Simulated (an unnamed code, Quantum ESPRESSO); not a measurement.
# 1T-TiTe2, 1 layer in a field-effect set-up, part 3 of 8

Wanted: induced charge and band edges of 1T-TiTe2, 1 layer beside a charged plate.

Quantum ESPRESSO 7.5; plane-wave DFT, LDA, GBRV ultrasoft pseudopotentials; geometry by the unnamed code with PAW datasets.

So far. Step 3 (Ground state: neutral sheet, no gate): By band count these two levels touch or overlap: there is no gap, and they are no band edges. Step 3 (Ground state: neutral sheet, no gate): The run needed 20 iterations to bring the estimated error under 1e-07 Ry.

## 6. Bands along a path: neutral sheet, no gate

A bands run reads the converged density and follows the path given under K_POINTS.

File g0.bands.in:

```
&control
  prefix = 'g0.bands'
  outdir = './out'
  pseudo_dir = './pseudo'
  calculation = 'bands'
  tefield = .true.
  dipfield = .true.
/
&system
  ibrav = 0
  nat = 3
  ntyp = 2
  ecutwfc = 40
  ecutrho = 200
  occupations = 'smearing'
  smearing = 'fd'
  degauss = 0.004
  edir = 3
  emaxpos = 0.213893
  eopreg = 0.01
  eamp = 0.0
  nbnd = 18
/
&electrons
  conv_thr = 1e-07
  mixing_beta = 0.4
  electron_maxstep = 120
  mixing_mode = 'local-TF'
/
ATOMIC_SPECIES
  Te  127.6000  te_lda_v1.uspp.F.UPF
  Ti  47.8670  ti_lda_v1.4.uspp.F.UPF
CELL_PARAMETERS angstrom
  3.75510596084128 0.00000000000000 0.00000000000000
  -1.87755298042064 3.25201715599092 0.00000000000000
  0.00000000000000 0.00000000000000 25.67592165310000
ATOMIC_POSITIONS crystal
  Te  0.666666666667 0.333333333333 0.432178117795
  Ti  0.000000000000 -0.000000000000 0.500000000817
  Te  0.333333333333 0.666666666667 0.567821881388
K_POINTS crystal_b
4
  0.0000000000 0.0000000000 0.0000000000 14
  0.5000000000 0.0000000000 0.0000000000 14
  0.3333333333 0.3333333333 0.0000000000 14
  0.0000000000 0.0000000000 0.0000000000 1
```

On the command line:

```
$ cp -r out/g0.save out/g0.bands.save
$ cp out/g0.xml out/g0.bands.xml
$ OMP_NUM_THREADS=1 mpirun -n 4 pw.x -nk 4 -in g0.bands.in > g0.bands.out
```

The log of the run:

```text
[banner, memory and clock lines left out]
Program PWSCF v.7.5 starts

          URL

     Presently no symmetry can be used with electric field

     Atomic positions and unit cell read from directory:
     ./out/g0.bands.save/

     G-vector sticks info

     bravais-lattice index     =            0
     lattice parameter (alat)  =       7.0961  a.u.
     unit-cell volume          =    2115.9123 (a.u.)^3
     number of atoms/cell      =            3
     number of atomic types    =            2
     number of electrons       =        24.00
     number of Kohn-Sham states=           18
     kinetic-energy cutoff     =      40.0000  Ry
     charge density cutoff     =     200.0000  Ry
     Exchange-correlation=  SLA  PZ   NOGX NOGC
                           (   1   1   0   0   0   0   0)

     celldm(1)=   7.096122  celldm(2)=   0.000000  celldm(3)=   0.000000
     celldm(4)=   0.000000  celldm(5)=   0.000000  celldm(6)=   0.000000

     crystal axes: (cart. coord. in units of alat)
               a(1) = (   1.000000   0.000000   0.000000 )
               a(2) = (  -0.500000   0.866025   0.000000 )
               a(3) = (   0.000000   0.000000   6.837602 )

     reciprocal axes: (cart. coord. in units 2 pi/alat)
               b(1) = (  1.000000  0.577350 -0.000000 )
               b(2) = (  0.000000  1.154701  0.000000 )
               b(3) = (  0.000000 -0.000000  0.146250 )

     PseudoPot. # 1 for Te read from file:
     ./pseudo/te_lda_v1.uspp.F.UPF
     Pseudo is Ultrasoft + core correction, Zval =  6.0
     Generated by new atomic code, or converted to UPF format
     Using radial grid of  891 points,  5 beta functions with:
                l(1) =   0
                l(2) =   0
                l(3) =   1
                l(4) =   1
                l(5) =   2
     Q(r) pseudized with  6 coefficients,  rinner =    1.800   1.800   1.800
                                                       1.800   1.800

     PseudoPot. # 2 for Ti read from file:
     ./pseudo/ti_lda_v1.4.uspp.F.UPF
     Pseudo is Ultrasoft + core correction, Zval = 12.0
     Generated by new atomic code, or converted to UPF format
     Using radial grid of  851 points,  6 beta functions with:
                l(1) =   0
                l(2) =   0
                l(3) =   1
                l(4) =   1
                l(5) =   2
                l(6) =   2
     Q(r) pseudized with  6 coefficients,  rinner =    1.000   1.000   1.000
                                                       1.000   1.000

     atomic species   valence    mass     pseudopotential
     Te                6.00   127.60000     Te( 1.00)
     Ti               12.00    47.86700     Ti( 1.00)

     No symmetry found

   Cartesian axes

     site n.     atom                  positions (alat units)
         1        Te     tau(   1) = (   0.5000000   0.2886751   2.9550621  )
         2        Ti     tau(   2) = (   0.0000000   0.0000000   3.4188012  )
         3        Te     tau(   3) = (  -0.0000000   0.5773503   3.8825403  )

     number of k points=    43  Fermi-Dirac smearing, width (Ry)=  0.0040
                       cart. coord. in units 2pi/alat
        k(    1) = (   0.0000000   0.0000000   0.0000000), wk =   0.0465116
        k(    2) = (   0.0357143   0.0206197   0.0000000), wk =   0.0465116
        k(    3) = (   0.0714286   0.0412393   0.0000000), wk =   0.0465116
        k(    4) = (   0.1071429   0.0618590   0.0000000), wk =   0.0465116
        k(    5) = (   0.1428571   0.0824786   0.0000000), wk =   0.0465116
        k(    6) = (   0.1785714   0.1030983   0.0000000), wk =   0.0465116
        k(    7) = (   0.2142857   0.1237179   0.0000000), wk =   0.0465116
        k(    8) = (   0.2500000   0.1443376   0.0000000), wk =   0.0465116
        k(    9) = (   0.2857143   0.1649572   0.0000000), wk =   0.0465116
        k(   10) = (   0.3214286   0.1855769   0.0000000), wk =   0.0465116
        k(   11) = (   0.3571429   0.2061965   0.0000000), wk =   0.0465116
        k(   12) = (   0.3928571   0.2268162   0.0000000), wk =   0.0465116
        k(   13) = (   0.4285714   0.2474358   0.0000000), wk =   0.0465116
        k(   14) = (   0.4642857   0.2680555   0.0000000), wk =   0.0465116
        k(   15) = (   0.5000000   0.2886751   0.0000000), wk =   0.0465116
        k(   16) = (   0.4880952   0.3092948   0.0000000), wk =   0.0465116
        k(   17) = (   0.4761905   0.3299144   0.0000000), wk =   0.0465116
        k(   18) = (   0.4642857   0.3505341   0.0000000), wk =   0.0465116
        k(   19) = (   0.4523810   0.3711537   0.0000000), wk =   0.0465116
        k(   20) = (   0.4404762   0.3917734   0.0000000), wk =   0.0465116
        k(   21) = (   0.4285714   0.4123930   0.0000000), wk =   0.0465116
        k(   22) = (   0.4166667   0.4330127   0.0000000), wk =   0.0465116
        k(   23) = (   0.4047619   0.4536324   0.0000000), wk =   0.0465116
        k(   24) = (   0.3928571   0.4742520   0.0000000), wk =   0.0465116
        k(   25) = (   0.3809524   0.4948717   0.0000000), wk =   0.0465116
        k(   26) = (   0.3690476   0.5154913   0.0000000), wk =   0.0465116
        k(   27) = (   0.3571429   0.5361110   0.0000000), wk =   0.0465116
        k(   28) = (   0.3452381   0.5567306   0.0000000), wk =   0.0465116
        k(   29) = (   0.3333333   0.5773503   0.0000000), wk =   0.0465116
        k(   30) = (   0.3095238   0.5361110   0.0000000), wk =   0.0465116
        k(   31) = (   0.2857143   0.4948717   0.0000000), wk =   0.0465116
        k(   32) = (   0.2619048   0.4536324   0.0000000), wk =   0.0465116
        k(   33) = (   0.2380952   0.4123930   0.0000000), wk =   0.0465116
        k(   34) = (   0.2142857   0.3711537   0.0000000), wk =   0.0465116
        k(   35) = (   0.1904762   0.3299144   0.0000000), wk =   0.0465116
        k(   36) = (   0.1666667   0.2886751   0.0000000), wk =   0.0465116
        k(   37) = (   0.1428571   0.2474358   0.0000000), wk =   0.0465116
        k(   38) = (   0.1190476   0.2061965   0.0000000), wk =   0.0465116
        k(   39) = (   0.0952381   0.1649572   0.0000000), wk =   0.0465116
        k(   40) = (   0.0714286   0.1237179   0.0000000), wk =   0.0465116
        k(   41) = (   0.0476190   0.0824786   0.0000000), wk =   0.0465116
        k(   42) = (   0.0238095   0.0412393   0.0000000), wk =   0.0465116
        k(   43) = (   0.0000000   0.0000000   0.0000000), wk =   0.0465116

     Dense  grid:   100971 G-vectors     FFT dimensions: (  32,  32, 225)

     Smooth grid:    72429 G-vectors     FFT dimensions: (  30,  30, 200)

     The potential is recalculated from file :
     ./out/g0.bands.save/charge-density

     negative rho (up, down):  3.994E-03 0.000E+00

[...]
1.1463   3.2364

          k = 0.3214 0.1856 0.0000 (  9026 PWs)   bands (ev):

   -58.7505 -35.3342 -35.3094 -35.2731 -12.9197 -12.4919  -5.5301  -5.1840
    -4.7034  -3.3950  -3.1271  -2.4198  -1.8509  -0.5505  -0.4976   0.6509
     1.1503   3.0311

          k = 0.3571 0.2062 0.0000 (  9040 PWs)   bands (ev):

   -58.7501 -35.3385 -35.3104 -35.2722 -12.7487 -12.4024  -5.8651  -5.3700
    -4.5790  -3.4481  -3.2728  -2.4453  -1.9016  -0.5970  -0.4549   0.8248
     1.1581   2.7805

          k = 0.3929 0.2268 0.0000 (  9034 PWs)   bands (ev):

   -58.7499 -35.3420 -35.3112 -35.2714 -12.5904 -12.3285  -6.1731  -5.5460
    -4.4106  -3.4972  -3.3992  -2.4587  -1.9400  -0.6344  -0.4199   0.9776
     1.1662   2.5948

          k = 0.4286 0.2474 0.0000 (  9074 PWs)   bands (ev):

   -58.7497 -35.3447 -35.3119 -35.2708 -12.4556 -12.2779  -6.4157  -5.6805
    -4.2611  -3.5364  -3.4956  -2.4654  -1.9680  -0.6611  -0.3967   1.0770
     1.1728   2.5275

          k = 0.4643 0.2681 0.0000 (  9062 PWs)   bands (ev):

   -58.7496 -35.3464 -35.3123 -35.2705 -12.3559 -12.2572  -6.5703  -5.7646
    -4.1586  -3.5614  -3.5558  -2.4683  -1.9856  -0.6767  -0.3851   1.1176
     1.1771   2.5742

          k = 0.5000 0.2887 0.0000 (  9056 PWs)   bands (ev):

   -58.7495 -35.3469 -35.3124 -35.2703 -12.3110 -12.2603  -6.6234  -5.7932
    -4.1220  -3.5763  -3.5700  -2.4692  -1.9917  -0.6819  -0.3820   1.1257
     1.1785   2.6318

          k = 0.4881 0.3093 0.0000 (  9054 PWs)   bands (ev):

   -58.7495 -35.3468 -35.3126 -35.2703 -12.3087 -12.2588  -6.6176  -5.7899
    -4.1207  -3.6050  -3.5526  -2.5506  -1.9301  -0.6806  -0.3843   1.1253
     1.1424   2.6510

          k = 0.4762 0.3299 0.0000 (  9046 PWs)   bands (ev):

   -58.7495 -35.3466 -35.3130 -35.2703 -12.3019 -12.2543  -6.6004  -5.7798
    -4.1170  -3.6473  -3.5438  -2.7299  -1.8082  -0.6767  -0.3914   1.0463
     1.1236   2.7059

          k = 0.4643 0.3505 0.0000 (  9050 PWs)   bands (ev):

   -58.7495 -35.3462 -35.3138 -35.2702 -12.2908 -12.2469  -6.5718  -5.7633
    -4.1127  -3.7005  -3.5460  -2.9463  -1.6805  -0.6699  -0.4032   0.9162
     1.1197   2.7881

          k = 0.4524 0.3712 0.0000 (  9062 PWs)   bands (ev):

   -58.7494 -35.3456 -35.3149 -35.2701 -12.2757 -12.2370  -6.5319  -5.7405
    -4.1115  -3.7642  -3.5583  -3.1755  -1.5613  -0.6599  -0.4196   0.7760
     1.1124   2.8856

          k = 0.4405 0.3918 0.0000 (  9064 PWs)   bands (ev):

   -58.7494 -35.3449 -35.3162 -35.2700 -12.2572 -12.2246  -6.4809  -5.7119
    -4.1219  -3.8384  -3.5788  -3.3995  -1.4525  -0.6467  -0.4405   0.6421
     1.1003   2.9852

          k = 0.4286 0.4124 0.0000 (  9047 PWs)   bands (ev):

   -58.7494 -35.3441 -35.3177 -35.2699 -12.2360 -12.2104  -6.4189  -5.6781
    -4.1638  -3.9226  -3.6050  -3.5926  -1.3531  -0.6314  -0.4656   0.5251
     1.0820   3.0753

          k = 0.4167 0.4330 0.0000 (  9069 PWs)   bands (ev):

   -58.7493 -35.3431 -35.3195 -35.2698 -12.2129 -12.1946  -6.3464  -5.6402
    -4.2679  -4.0154  -3.7197  -3.6340  -1.2615  -0.6159  -0.4944   0.4319
     1.0560   3.1473

          k = 0.4048 0.4536 0.0000 (  9075 PWs)   bands (ev):

   -58.7493 -35.3419 -35.3214 -35.2697 -12.1889 -12.1780  -6.2636  -5.5993
    -4.4381  -4.1142  -3.7732  -3.6634  -1.1760  -0.6032  -0.5265   0.3674
     1.0207   3.1965

          k = 0.3929 0.4743 0.0000 (  9077 PWs)   bands (ev):

   -58.7492 -35.3407 -35.3234 -35.2695 -12.1655 -12.1608  -6.1711  -5.5572
    -4.6410  -4.2148  -3.7838  -3.6909  -1.0958  -0.5966  -0.5609   0.3345
     0.9749   3.2212

          k = 0.3810 0.4949 0.0000 (  9075 PWs)   bands (ev):

   -58.7492 -35.3393 -35.3254 -35.2694 -12.1458 -12.1420  -6.0696  -5.5167
    -4.8493  -4.3117  -3.7766  -3.7147  -1.0207  -0.5982  -0.5964   0.3341
     0.9176   3.2234

          k = 0.3690 0.5155 0.0000 (  9091 PWs)   bands (ev):

   -58.7492 -35.3379 -35.3275 -35.2693 -12.1303 -12.1233  -5.9604  -5.4812
    -5.0484  -4.3982  -3.7640  -3.7334  -0.9518  -0.6306  -0.6081   0.3641
     0.8486   3.2094

          k = 0.3571 0.5361 0.0000 (  9085 PWs)   bands (ev):

   -58.7491 -35.3364 -35.3295 -35.2692 -12.1173 -12.1090  -5.8460  -5.4548
    -5.2287  -4.4669  -3.7525  -3.7457  -0.8922  -0.6597  -0.6245   0.4198
     0.7686   3.1886

          k = 0.3452 0.5567 0.0000 (  9099 PWs)   bands (ev):

   -58.7491 -35.3348 -35.3314 -35.2692 -12.1073 -12.1007  -5.7356  -5.4418
    -5.3769  -4.5109  -3.7514  -3.7457  -0.8498  -0.6752  -0.6447   0.4956
     0.6799   3.1708

          k = 0.3333 0.5774 0.0000 (  9093 PWs)   bands (ev):

   -58.7491 -35.3331 -35.3331 -35.2692 -12.1022 -12.0992  -5.6754  -5.4451
    -5.4428  -4.5258  -3.7493  -3.7470  -0.8354  -0.6663  -0.6662   0.5856
     0.5860   3.1637

          k = 0.3095 0.5361 0.0000 (  9105 PWs)   bands (ev):

   -58.7491 -35.3361 -35.3297 -35.2692 -12.1292 -12.1025  -5.7967  -5.4819
    -5.2365  -4.4727  -3.7877  -3.7142  -0.8639  -0.7068  -0.6034   0.3986
     0.7874   3.1979

          k = 0.2857 0.4949 0.0000 (  9087 PWs)   bands (ev):

   -58.7492 -35.3379 -35.3262 -35.2695 -12.2024 -12.1276  -5.8753  -5.5235
    -4.9354  -4.3429  -3.8822  -3.6382  -0.9072  -0.7390  -0.5505   0.2435
     0.9808   3.3054

          k = 0.2619 0.4536 0.0000 (  9069 PWs)   bands (ev):

   -58.7494 -35.3385 -35.3227 -35.2700 -12.3217 -12.1782  -5.8387  -5.5283
    -4.6259  -4.1736  -4.0252  -3.5166  -0.9613  -0.7617  -0.5199   0.1454
     1.1198   3.4830

          k = 0.2381 0.4124 0.0000 (  9055 PWs)   bands (ev):

   -58.7496 -35.3377 -35.3194 -35.2708 -12.4808 -12.2535  -5.6892  -5.4776
    -4.3938  -4.1349  -3.9838  -3.3523  -1.0420  -0.7765  -0.4875   0.1027
     1.1666   3.6444

          k = 0.2143 0.3712 0.0000 (  9055 PWs)   bands (ev):

   -58.7500 -35.3356 -35.3162 -35.2717 -12.6685 -12.3494  -5.4477  -5.3686
    -4.4994  -3.9413  -3.7776  -3.1565  -1.1443  -0.7843  -0.4452   0.1071
     1.1192   3.7085

          k = 0.1905 0.3299 0.0000 (  9037 PWs)   bands (ev):

   -58.7503 -35.3322 -35.3133 -35.2728 -12.8712 -12.4598  -5.2072  -5.1893
    -4.6371  -3.6903  -3.5535  -2.9477  -1.2454  -0.7820  -0.4195   0.1705
     1.0106   3.7624

          k = 0.1667 0.2887 0.0000 (  9027 PWs)   bands (ev):

   -58.7508 -35.3279 -35.3106 -35.2740 -13.0760 -12.5770  -5.1752  -5.0040
    -4.4633  -3.4827  -3.3126  -2.7473  -1.3261  -0.7599  -0.4342   0.3082
     0.8788   3.5064

          k = 0.1429 0.2474 0.0000 (  8999 PWs)   bands (ev):

   -58.7512 -35.3229 -35.3083 -35.2753 -13.2719 -12.6938  -5.3532  -4.7713
    -4.0333  -3.3293  -3.0692  -2.5709  -1.3779  -0.7045  -0.4835   0.5103
     0.7533   3.2313

          k = 0.1190 0.2062 0.0000 (  8991 PWs)   bands (ev):

   -58.7516 -35.3177 -35.3063 -35.2766 -13.4500 -12.8034  -5.5480  -4.5204
    -3.5687  -3.1898  -2.8677  -2.4039  -1.4032  -0.6147  -0.5490   0.6652
     0.7505   2.9857

          k = 0.0952 0.1650 0.0000 (  9011 PWs)   bands (ev):

   -58.7520 -35.3127 -35.3047 -35.2778 -13.6036 -12.9002  -5.7226  -4.2613
    -3.3323  -2.8403  -2.7794  -2.1959  -1.4108  -0.6150  -0.5279   0.6656
     0.9975   2.7742

          k = 0.0714 0.1237 0.0000 (  9001 PWs)   bands (ev):

   -58.7524 -35.3083 -35.3034 -35.2788 -13.7277 -12.9799  -5.8655  -4.0016
    -3.2932  -2.8114  -2.3333  -1.9480  -1.4099  -0.6698  -0.5083   0.8106
     1.2182   2.5960

          k = 0.0476 0.0825 0.0000 (  9011 PWs)   bands (ev):

   -58.7526 -35.3048 -35.3025 -35.2795 -13.8187 -13.0390  -5.9707  -3.7481
    -3.2925  -2.9226  -1.8667  -1.7069  -1.4062  -0.7037  -0.5691   1.0841
     1.3847   2.4509

          k = 0.0238 0.0412 0.0000 (  8989 PWs)   bands (ev):

   -58.7528 -35.3026 -35.3020 -35.2800 -13.8743 -13.0753  -6.0350  -3.5070
    -3.2986  -3.0845  -1.5403  -1.5176  -1.3995  -0.7111  -0.6600   1.3761
     1.4818   2.3473

          k = 0.0000 0.0000 0.0000 (  8995 PWs)   bands (ev):

   -58.7529 -35.3018 -35.3018 -35.2802 -13.8929 -13.0876  -6.0566  -3.3016
    -3.3016  -3.2642  -1.4399  -1.4399  -1.3810  -0.7066  -0.7066   1.5118
     1.5118   2.3078

     XML data file, pseudopotentials, collected wavefunctions

[key lines of the parts left out:]
Dipole field          0.0000 Ry au,
```

This step gave:

```
valence top, on the run's zero       : -1.440 eV
conduction bottom, on the run's zero : -1.992 eV
```

Band numbers count within the set of bands kept for display. Electronic bands along the path, in eV, zero at the Fermi level; # counts the bands kept:

```csv
point,#3,#4,#5,#6,#7,#8,#9,#10
Γ,-1.42,-1.38,0.45,0.45,0.50,1.18,1.18,3.40
halfway,-2.31,-1.42,-0.97,-0.42,0.18,1.30,1.43,2.26
M,-2.24,-1.69,-1.68,-0.58,-0.11,1.20,1.50,3.01
halfway,-2.38,-2.13,-1.83,-1.75,0.62,1.27,1.39,2.32
K,-3.56,-2.64,-1.86,-1.86,1.05,1.22,1.22,2.47
halfway,-2.58,-1.60,-1.43,-0.86,0.56,1.13,1.45,2.19
Γ,-1.42,-1.38,0.45,0.45,0.50,1.18,1.18,3.40
```

By band count these two levels touch or overlap: there is no gap, and they are no band edges.

(Part 3 of 8 ends here.)

[Logs are printed without paths, hosts, clocks, repeated set-up lines and the standing remarks that a program may print on its own settings, such as how far it seeks lower states.]

[Hosts, paths, dates, database ids (printed as entryN), source tags and the programs' standing remarks are cut or masked in the printed files.]

[Maps of the electrostatic potential energy from the unnamed code leave out the sawtooth potential of an applied field or a dipole correction, so their vacuum need not be flat; planar profiles and work functions include it.]
